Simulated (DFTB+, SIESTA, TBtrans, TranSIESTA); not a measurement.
# hexatrienedithiolate between two C chains (relaxed at zero bias, lead layers held): electron transport, part 2 of 5

Aim: how much does the transmission of hexatrienedithiolate between two C chains (relaxed at zero bias, lead layers held) hang on the level of theory, and what does each level cost? The current runs along the third cell vector; the first and last atoms are layers of the leads.

SIESTA 5.4.2, TranSIESTA 5.4.2, TBtrans 5.4.2, DFTB+ 25.1 with libNEGF and DFTB+ 25.1; PBE, numerical atomic orbitals (DZP), PseudoDojo norm-conserving files converted to PSML; other levels are named step by step (the session's first sound run).

So far. Step 2 (Relaxing the channel): The path lists 27 of the run's 28 geometries; the energy of the last one is missing from the table. From the first geometry to the last the energy changes by -2.23 eV. Step 3 (The electrode): SIESTA lists orbital radii in bohr. The longest on the lead's atoms, 5.44 bohr, is 2.88 Å, so two such orbitals overlap up to 5.75 Å; the nearest atoms of layers two apart are 8.96 Å apart. The projectors of the pseudopotentials let the Hamiltonian reach a little farther than the overlap.

### 4. The junction at zero bias

This step: PBE, numerical atomic orbitals (DZP), PseudoDojo norm-conserving files converted to PSML; open system by non-equilibrium Green functions (TranSIESTA 5.4.2).

System of this step: hexatrienedithiolate between two C chains as built, then relaxed. The cell holds 30 atoms: 22 C, 2 S and 6 H. Its edges and angles: a = 11.441 Å, b = 9.000 Å, c = 30.329 Å, α = 90.0°, β = 90.0°, γ = 90.0°. Regions: left electrode layer, 6 atoms (6 C); scattering region, 18 atoms (10 C, 2 S and 6 H); right electrode layer, 6 atoms (6 C). Vacuum lies along a and b. The structure's axis is c.

Now the junction itself. A periodic cycle gives a start, then the density is found from Green functions with open boundaries, summed on a complex contour that starts below the deepest valence shell.

DEV.fdf

```
SystemLabel DEV
NumberOfAtoms 30
NumberOfSpecies 3
%block ChemicalSpeciesLabel
  1 6 C
  2 16 S
  3 1 H
%endblock ChemicalSpeciesLabel
LatticeConstant 1.0 Ang
%block LatticeVectors
  11.440659 0.000000 0.000000
  0.000000 9.000000 0.000000
  0.000000 0.000000 30.328982
%endblock LatticeVectors
AtomicCoordinatesFormat Ang
%block AtomicCoordinatesAndAtomicSpecies
  5.720330 4.500000 0.640000 1
  5.720330 4.500000 1.920000 1
  5.720330 4.500000 3.200000 1
  5.720330 4.500000 4.480000 1
  5.720330 4.500000 5.760000 1
  5.720330 4.500000 7.040000 1
  5.505617 4.499997 8.361740 1
  5.287273 4.500001 9.630567 1
  3.987007 4.499964 10.687401 2
  4.345828 4.499986 12.390623 1
  3.333933 4.499980 12.858427 3
  6.472364 4.499997 12.827268 3
  5.438940 4.499992 13.239169 1
  5.226907 4.499992 14.675556 1
  4.163986 4.499987 15.010256 3
  7.276676 4.499995 15.318724 3
  6.213776 4.499993 15.653425 1
  6.001703 4.499987 17.089820 1
  4.968312 4.499986 17.501708 3
  8.106716 4.499979 17.470569 3
  7.094860 4.499981 17.938316 1
  7.453695 4.499954 19.641579 2
  6.153341 4.499996 20.698405 1
  5.935063 4.499994 21.967256 1
  5.720330 4.500000 23.288982 1
  5.720330 4.500000 24.568982 1
  5.720330 4.500000 25.848982 1
  5.720330 4.500000 27.128982 1
  5.720330 4.500000 28.408982 1
  5.720330 4.500000 29.688982 1
%endblock AtomicCoordinatesAndAtomicSpecies
XC.Functional GGA
XC.Authors PBE
PAO.BasisSize DZP
PAO.EnergyShift 0.01 Ry
PAO.SplitNorm 0.15
Mesh.Cutoff 250 Ry
ElectronicTemperature 300 K
Spin non-polarized
MaxSCFIterations 200
SCF.MustConverge true
SCF.DM.Tolerance 0.002
SCF.H.Tolerance 0.03 eV
TS.SCF.DM.Tolerance 0.0001
TS.SCF.H.Tolerance 2.205e-04 Ry
SCF.Mixer.Method Pulay
SCF.Mixer.Weight 0.1
SCF.Mixer.History 10
WriteMullikenPop 1
%block kgrid.MonkhorstPack
  1 0 0 0.0
  0 1 0 0.0
  0 0 5 0.0
%endblock kgrid.MonkhorstPack
%block TS.Elecs
  Left
  Right
%endblock TS.Elecs
%block TS.Elec.Left
  HS ELEC.TSHS
  DM-init bulk
  chemical-potential Left
  semi-inf-direction -A3
  electrode-position 1
  bulk true
  Eta 0.0001 eV
  Out-of-core true
  tbt.Out-of-core false
%endblock TS.Elec.Left
%block TS.Elec.Right
  HS ELEC.TSHS
  DM-init bulk
  chemical-potential Right
  semi-inf-direction +A3
  electrode-position end -1
  bulk true
  Eta 0.0001 eV
  Out-of-core true
  tbt.Out-of-core false
%endblock TS.Elec.Right
%block TS.ChemPots
  Left
  Right
%endblock TS.ChemPots
%block TS.ChemPot.Left
  mu V/2
  contour.eq
    begin
      C-Left
      T-Left
    end
%endblock TS.ChemPot.Left
%block TS.Contour.C-Left
  part circle
  from -40.0 eV + V/2 to -10 kT + V/2
  points 25
  method g-legendre
%endblock TS.Contour.C-Left
%block TS.Contour.T-Left
  part tail
  from prev to inf
  points 10
  method g-fermi
%endblock TS.Contour.T-Left
%block TS.ChemPot.Right
  mu -V/2
  contour.eq
    begin
      C-Right
      T-Right
    end
%endblock TS.ChemPot.Right
%block TS.Contour.C-Right
  part circle
  from -40.0 eV - V/2 to -10 kT - V/2
  points 25
  method g-legendre
%endblock TS.Contour.C-Right
%block TS.Contour.T-Right
  part tail
  from prev to inf
  points 10
  method g-fermi
%endblock TS.Contour.T-Right
TS.Elecs.Neglect.Principal true
TS.Contours.Eq.Pole 2.5 eV
%block TS.Contours.nEq
  neq
%endblock TS.Contours.nEq
%block TS.Contour.nEq.neq
  part line
  from -|V|/2 - 5 kT to |V|/2 + 5 kT
  delta 0.02 eV
  method mid-rule
%endblock TS.Contour.nEq.neq
SaveElectrostaticPotential true
DM.UseSaveDM true
SolutionMethod transiesta
TS.Voltage 0 eV
TS.SCF.dQ.Converge false
TS.Contours.nEq.Eta 0.005 eV
```

The run is started by

```console
$ OMP_NUM_THREADS=1 mpirun -n 2 siesta DEV.fdf > dzp.scf0.out
```

Output:

```text
[set-up: chosen lines alone; mixer, timer, moment and ruler lines and repeats of a warning are left out throughout]
                           *  WELCOME TO SIESTA  *
reinit: Reading from file DEV.fdf
reinit: System Label: DEV
# WARNING: This information might be incomplete!
siesta: System type = chain
initatomlists: Number of atoms, orbitals, and projectors:     30   342   242
redata: Spin configuration                          = none
redata: Mesh Cutoff                                 =   250.0000 Ry
redata: Max. number of SCF Iter                     =      200
Total number of electrons:   106.000000
siesta: k-grid: Number of k-points = 3
ts: Voltage                                         =    0.0000 Volts
ts: Electronic temperature                          =  300.000000 K
ts: Solution method                                 =    BTD
ts:           >> Electrodes <<
ts: >> Left
ts:   Semi-infinite direction for electrode         = negative wrt. E3
ts:   Chemical shift                                =    0.000000 eV
ts:   Electronic temperature                        =  300.000000 K
ts:   Bulk H, S in electrode region                 =    T
ts: >> Right
ts:   Semi-infinite direction for electrode         = positive wrt. E3
ts:   Chemical shift                                =    0.000000 eV
ts:   Electronic temperature                        =  300.000000 K
ts:   Bulk H, S in electrode region                 =    T
ts:            >> Residual contour <<
ts:    Number of poles                              =   16
ts:          >> Equilibrium contour <<
 Left principal cell is perfect!
 Right principal cell is perfect!
Attempting to read DM, EDM from TSDE file... Failed...
Attempting to read DM from file... Failed...
transiesta: Initialization run using siesta
InitMesh: MESH = 120 x 90 x 300 = 3240000
InitMesh: Mesh cutoff (required, used) =   250.000   270.414 Ry
[...]
iscf     Eharris(eV)        E_KS(eV)     FreeEng(eV)     dDmax    Ef(eV) dHmax(eV)
   scf:    1    -4258.614569    -4256.297472    -4256.339042  1.940432 -5.652035 14.240858
   scf:    2    -4270.746777    -4267.010509    -4267.010820  0.252592 -5.812286  6.674866
   scf:    3    -4269.498911    -4268.319758    -4268.320121  0.030024 -5.657913  4.894695
   scf:    4    -4271.458372    -4270.472870    -4270.473541  0.087766 -5.072979  1.585622
   scf:    5    -4270.837464    -4270.709757    -4270.710652  0.034681 -4.748488  1.158582
   scf:    6    -4270.813876    -4270.783401    -4270.784555  0.015853 -4.622825  0.251769
   scf:    7    -4270.787865    -4270.789567    -4270.790837  0.004656 -4.601056  0.333118
   scf:    8    -4270.802010    -4270.797624    -4270.799055  0.004481 -4.595768  0.132739
   scf:    9    -4270.798126    -4270.798279    -4270.799881  0.002704 -4.594015  0.086571
   scf:   10    -4270.799093    -4270.798803    -4270.800390  0.001252 -4.602402  0.010048
SCF Convergence by DM+H criterion
max |DM_out - DM_in|         :     0.0012521658
max |H_out - H_in|      (eV) :     0.0100483848
SCF cycle converged after 10 iterations
[...]
*  WELCOME TO TRANSIESTA  *
[...]
transiesta: Initializing bulk DM in electrodes.
[...]
transiesta: Charge distribution, target =    106.00000
Total charge                  [Q]  :    105.75162
Device                        [D]  :     56.31526
Left                          [E1] :    22.36469
Left                 / device [C1] :     1.53583
Right                         [E2] :    22.36469
Right                / device [C2] :     1.53584
Other                         [O]  :      1.63531
Excess charge                [dQ]  : -2.48381E-01
ts-q:         D        E1        C1        E2        C2         dQ
ts-q:    78.345    22.365   -22.664    22.365   -23.164 -0.271E+02
[...]
iscf     Eharris(eV)        E_KS(eV)     FreeEng(eV)     dDmax    Ef(eV) dHmax(eV)
ts-scf:    1      993.846945    -3401.151717    -3401.151717 52.639760 -4.602402145.420501
ts-q:    70.341    22.365     1.636    22.365     1.643  0.140E+02
ts-scf:    2    -3004.373360    -5188.501666    -5188.501666 52.272212 -4.602402 94.138746
ts-q:    65.376    22.365     1.573    22.365     1.575  0.889E+01
ts-scf:    3    -5599.541609    -5402.046031    -5402.046031  4.358264 -4.602402 58.931001
ts-q:    61.468    22.365     1.545    22.365     1.548  0.492E+01
ts-scf:    4    -5547.391747    -5483.610933    -5483.610933  3.732041 -4.602402 35.452440
ts-q:    62.126    22.365     1.557    22.365     1.559  0.561E+01
ts-scf:    5    -5480.980430    -5484.146451    -5484.146451  0.532741 -4.602402 35.824831
ts-q:    60.008    22.365     1.483    22.365     1.484  0.334E+01
ts-scf:    6    -5520.663985    -5508.387098    -5508.387098  3.871687 -4.602402 19.042630
ts-q:    59.562    22.365     1.499    22.365     1.496  0.292E+01
[... further lines left out ...]
ts-q:    56.583    22.365     1.492    22.365     1.492 -0.678E-01
ts-scf:   37    -5501.518015    -5498.340217    -5498.340217  0.074881 -4.602402  0.242787
ts-q:    56.576    22.365     1.481    22.365     1.480 -0.987E-01
ts-scf:   38    -5497.553543    -5497.952822    -5497.952822  0.026342 -4.602402  0.075163
ts-q:    56.571    22.365     1.473    22.365     1.471 -0.121E+00
ts-scf:   39    -5497.365028    -5497.663049    -5497.663049  0.015936 -4.602402  0.064782
ts-q:    56.573    22.365     1.472    22.365     1.471 -0.120E+00
ts-scf:   40    -5497.701645    -5497.682192    -5497.682192  0.002914 -4.602402  0.051571
ts-q:    56.577    22.365     1.471    22.365     1.471 -0.117E+00
ts-scf:   41    -5497.783286    -5497.732348    -5497.732348  0.004429 -4.602402  0.033216
ts-q:    56.579    22.365     1.473    22.365     1.472 -0.111E+00
ts-scf:   42    -5497.905326    -5497.817979    -5497.817979  0.002581 -4.602402  0.005116
ts-q:    56.579    22.365     1.472    22.365     1.472 -0.111E+00
ts-scf:   43    -5497.805657    -5497.811866    -5497.811866  0.000350 -4.602402  0.001897
ts-q:    56.579    22.365     1.473    22.365     1.473 -0.111E+00
ts-scf:   44    -5497.809630    -5497.810740    -5497.810740  0.000534 -4.602402  0.001647
ts-q:    56.579    22.365     1.473    22.365     1.473 -0.111E+00
ts-scf:   45    -5497.807225    -5497.808990    -5497.808990  0.000207 -4.602402  0.000745
ts-q:    56.579    22.365     1.473    22.365     1.473 -0.111E+00
ts-scf:   46    -5497.805585    -5497.807289    -5497.807289  0.000324 -4.602402  0.000244
ts-q:    56.579    22.365     1.473    22.365     1.473 -0.111E+00
ts-scf:   47    -5497.806301    -5497.806791    -5497.806791  0.000211 -4.602402  0.000174
ts-q:    56.579    22.365     1.473    22.365     1.473 -0.111E+00
ts-scf:   48    -5497.806825    -5497.806805    -5497.806805  0.000061 -4.602402  0.000133
SCF Convergence by DM+H criterion
max |DM_out - DM_in|         :     0.0000605182
max |H_out - H_in|      (eV) :     0.0001327553
     Q(TS) - Q(dev)          :    -0.1113477331
SCF cycle converged after 48 iterations
[...]
siesta: E_KS(eV) =            -4269.9899
[...]
Max    2.886595    constrained
[...]
Max    2.886595    constrained
[...]
transiesta: Charge distribution, target =    106.00000
Total charge                  [Q]  :    105.88865
Device                        [D]  :     56.57854
Left                          [E1] :    22.36469
Left                 / device [C1] :     1.47273
Right                         [E2] :    22.36469
Right                / device [C2] :     1.47269
Other                         [O]  :      1.63531
Excess charge                [dQ]  : -1.11348E-01
[...]
siesta: Final energy (eV):
siesta:  Band Struct. =   -1364.121713
siesta:       Kinetic =    2702.980785
siesta:       Hartree =    6208.418205
siesta:         Edftu =       0.000000
siesta:       Eso     =       0.000000
siesta:    Ext. field =       0.000000
siesta:         Exch. =   -1362.103619
siesta:         Corr. =    -124.788865
siesta:     Bulk bias =       0.000000
siesta:   Exch.-corr. =   -1486.892484
siesta:  Ion-electron =  -14877.358789
siesta:       Ion-ion =    3182.862417
siesta:       Ekinion =       0.000000
siesta: D3 dispersion =       0.000000
siesta:         Total =   -4269.989865
ts:         E-dN  =       0.000000
ts:     Band Stru =    -768.731107
ts:       Kinetic =    1412.623292
ts:      Ion-elec =  -14814.818235
ts:         Total =   -5497.806805
siesta:         Fermi =      -4.602402
siesta: Atomic forces (eV/Ang):
siesta:      1    0.000209    0.000000    0.009927
siesta:      2    0.000952    0.000000    0.011045
siesta:      3    0.002991    0.000000   -0.015938
siesta:      4    0.013752    0.000000   -0.251200
siesta:      5    0.230145    0.000004    0.356685
siesta:      6    2.524427    0.000041    2.366135
siesta:      7   -2.886111   -0.000042   -0.545715
siesta:      8    0.047752   -0.000014    0.515322
siesta:      9    0.019509    0.000012   -0.169591
siesta:     10   -0.020053   -0.000017   -0.011398
siesta:     11   -0.022039   -0.000001    0.025586
siesta:     12   -0.019201   -0.000002    0.006054
siesta:     13   -0.007396    0.000010    0.047694
siesta:     14   -0.032218    0.000000   -0.035953
siesta:     15    0.001921    0.000005    0.009235
siesta:     16   -0.001328    0.000003   -0.009297
siesta:     17    0.031135   -0.000000    0.036271
siesta:     18    0.009469    0.000007   -0.048628
siesta:     19    0.018236    0.000001   -0.005606
siesta:     20    0.023576   -0.000002   -0.026648
siesta:     21    0.018184   -0.000013    0.013499
siesta:     22   -0.021126    0.000012    0.169794
siesta:     23   -0.046538   -0.000012   -0.515682
siesta:     24    2.886595   -0.000080    0.544741
siesta:     25   -2.524795    0.000072   -2.365945
siesta:     26   -0.230150    0.000007   -0.356605
siesta:     27   -0.013753    0.000000    0.251241
siesta:     28   -0.002991    0.000000    0.015941
siesta:     29   -0.000952    0.000000   -0.011040
siesta:     30   -0.000208    0.000000   -0.009922
siesta: ----------------------------------------
siesta:    Tot   -0.000004   -0.000009    0.000003
[...]
WARNING: BASIS_ENTHALPY and BASIS_HARRIS_ENTHALPY files are deprecated. They will be removed in future releases.
[...]
Mulliken Atomic Populations:
Atom #   charge [q] valence [e]  Species
     1     0.000022    3.999978  C
     2    -0.000044    4.000044  C
     3     0.000027    3.999973  C
     4     0.000094    3.999906  C
     5    -0.005408    4.005408  C
     6     0.086598    3.913402  C
     7    -0.089718    4.089718  C
     8    -0.115679    4.115679  C
     9     0.176607    5.823393  S
    10     0.202259    3.797741  C
    11    -0.194675    1.194675  H
    12    -0.216477    1.216477  H
    13     0.205962    3.794038  C
    14     0.219941    3.780059  C
    15    -0.213835    1.213835  H
    16    -0.213837    1.213837  H
    17     0.219948    3.780052  C
    18     0.205976    3.794024  C
    19    -0.216482    1.216482  H
    20    -0.194689    1.194689  H
    21     0.202278    3.797722  C
    22     0.176588    5.823412  S
    23    -0.115698    4.115698  C
    24    -0.089722    4.089722  C
    25     0.086612    3.913388  C
    26    -0.005400    4.005400  C
    27     0.000094    3.999906  C
    28     0.000027    3.999973  C
    29    -0.000044    4.000044  C
    30     0.000022    3.999978  C
--------------------
 Total     0.111348
[...]
dhscf: Vacuum level (max, mean) =   -0.069875   -0.352598 eV
[...]
Job completed
Job completed
```

The job ended after 1.8 min (2 MPI ranks of Intel Xeon Platinum 8488C (Sapphire Rapids), shared host; peak memory 0.86 GiB).

This step gave:

```yaml
orbitals: 342
excess_charge_of_the_open_region: -0.111 e
```

The open region is not held to a fixed charge; it ends 0.11 electron under neutrality, which is much: levels can be shifted.

[end of part 2 of 5]

[Logs are printed without paths, hosts, clocks, repeated set-up lines and the standing remarks that a program may print on its own settings, such as how far it seeks lower states.]

[Hosts, paths, dates, database ids (printed as entryN), source tags and the programs' standing remarks are cut or masked in the printed files.]

[The hand estimate by Mott's formula is printed only where it lies within 25 % of the full integral.]
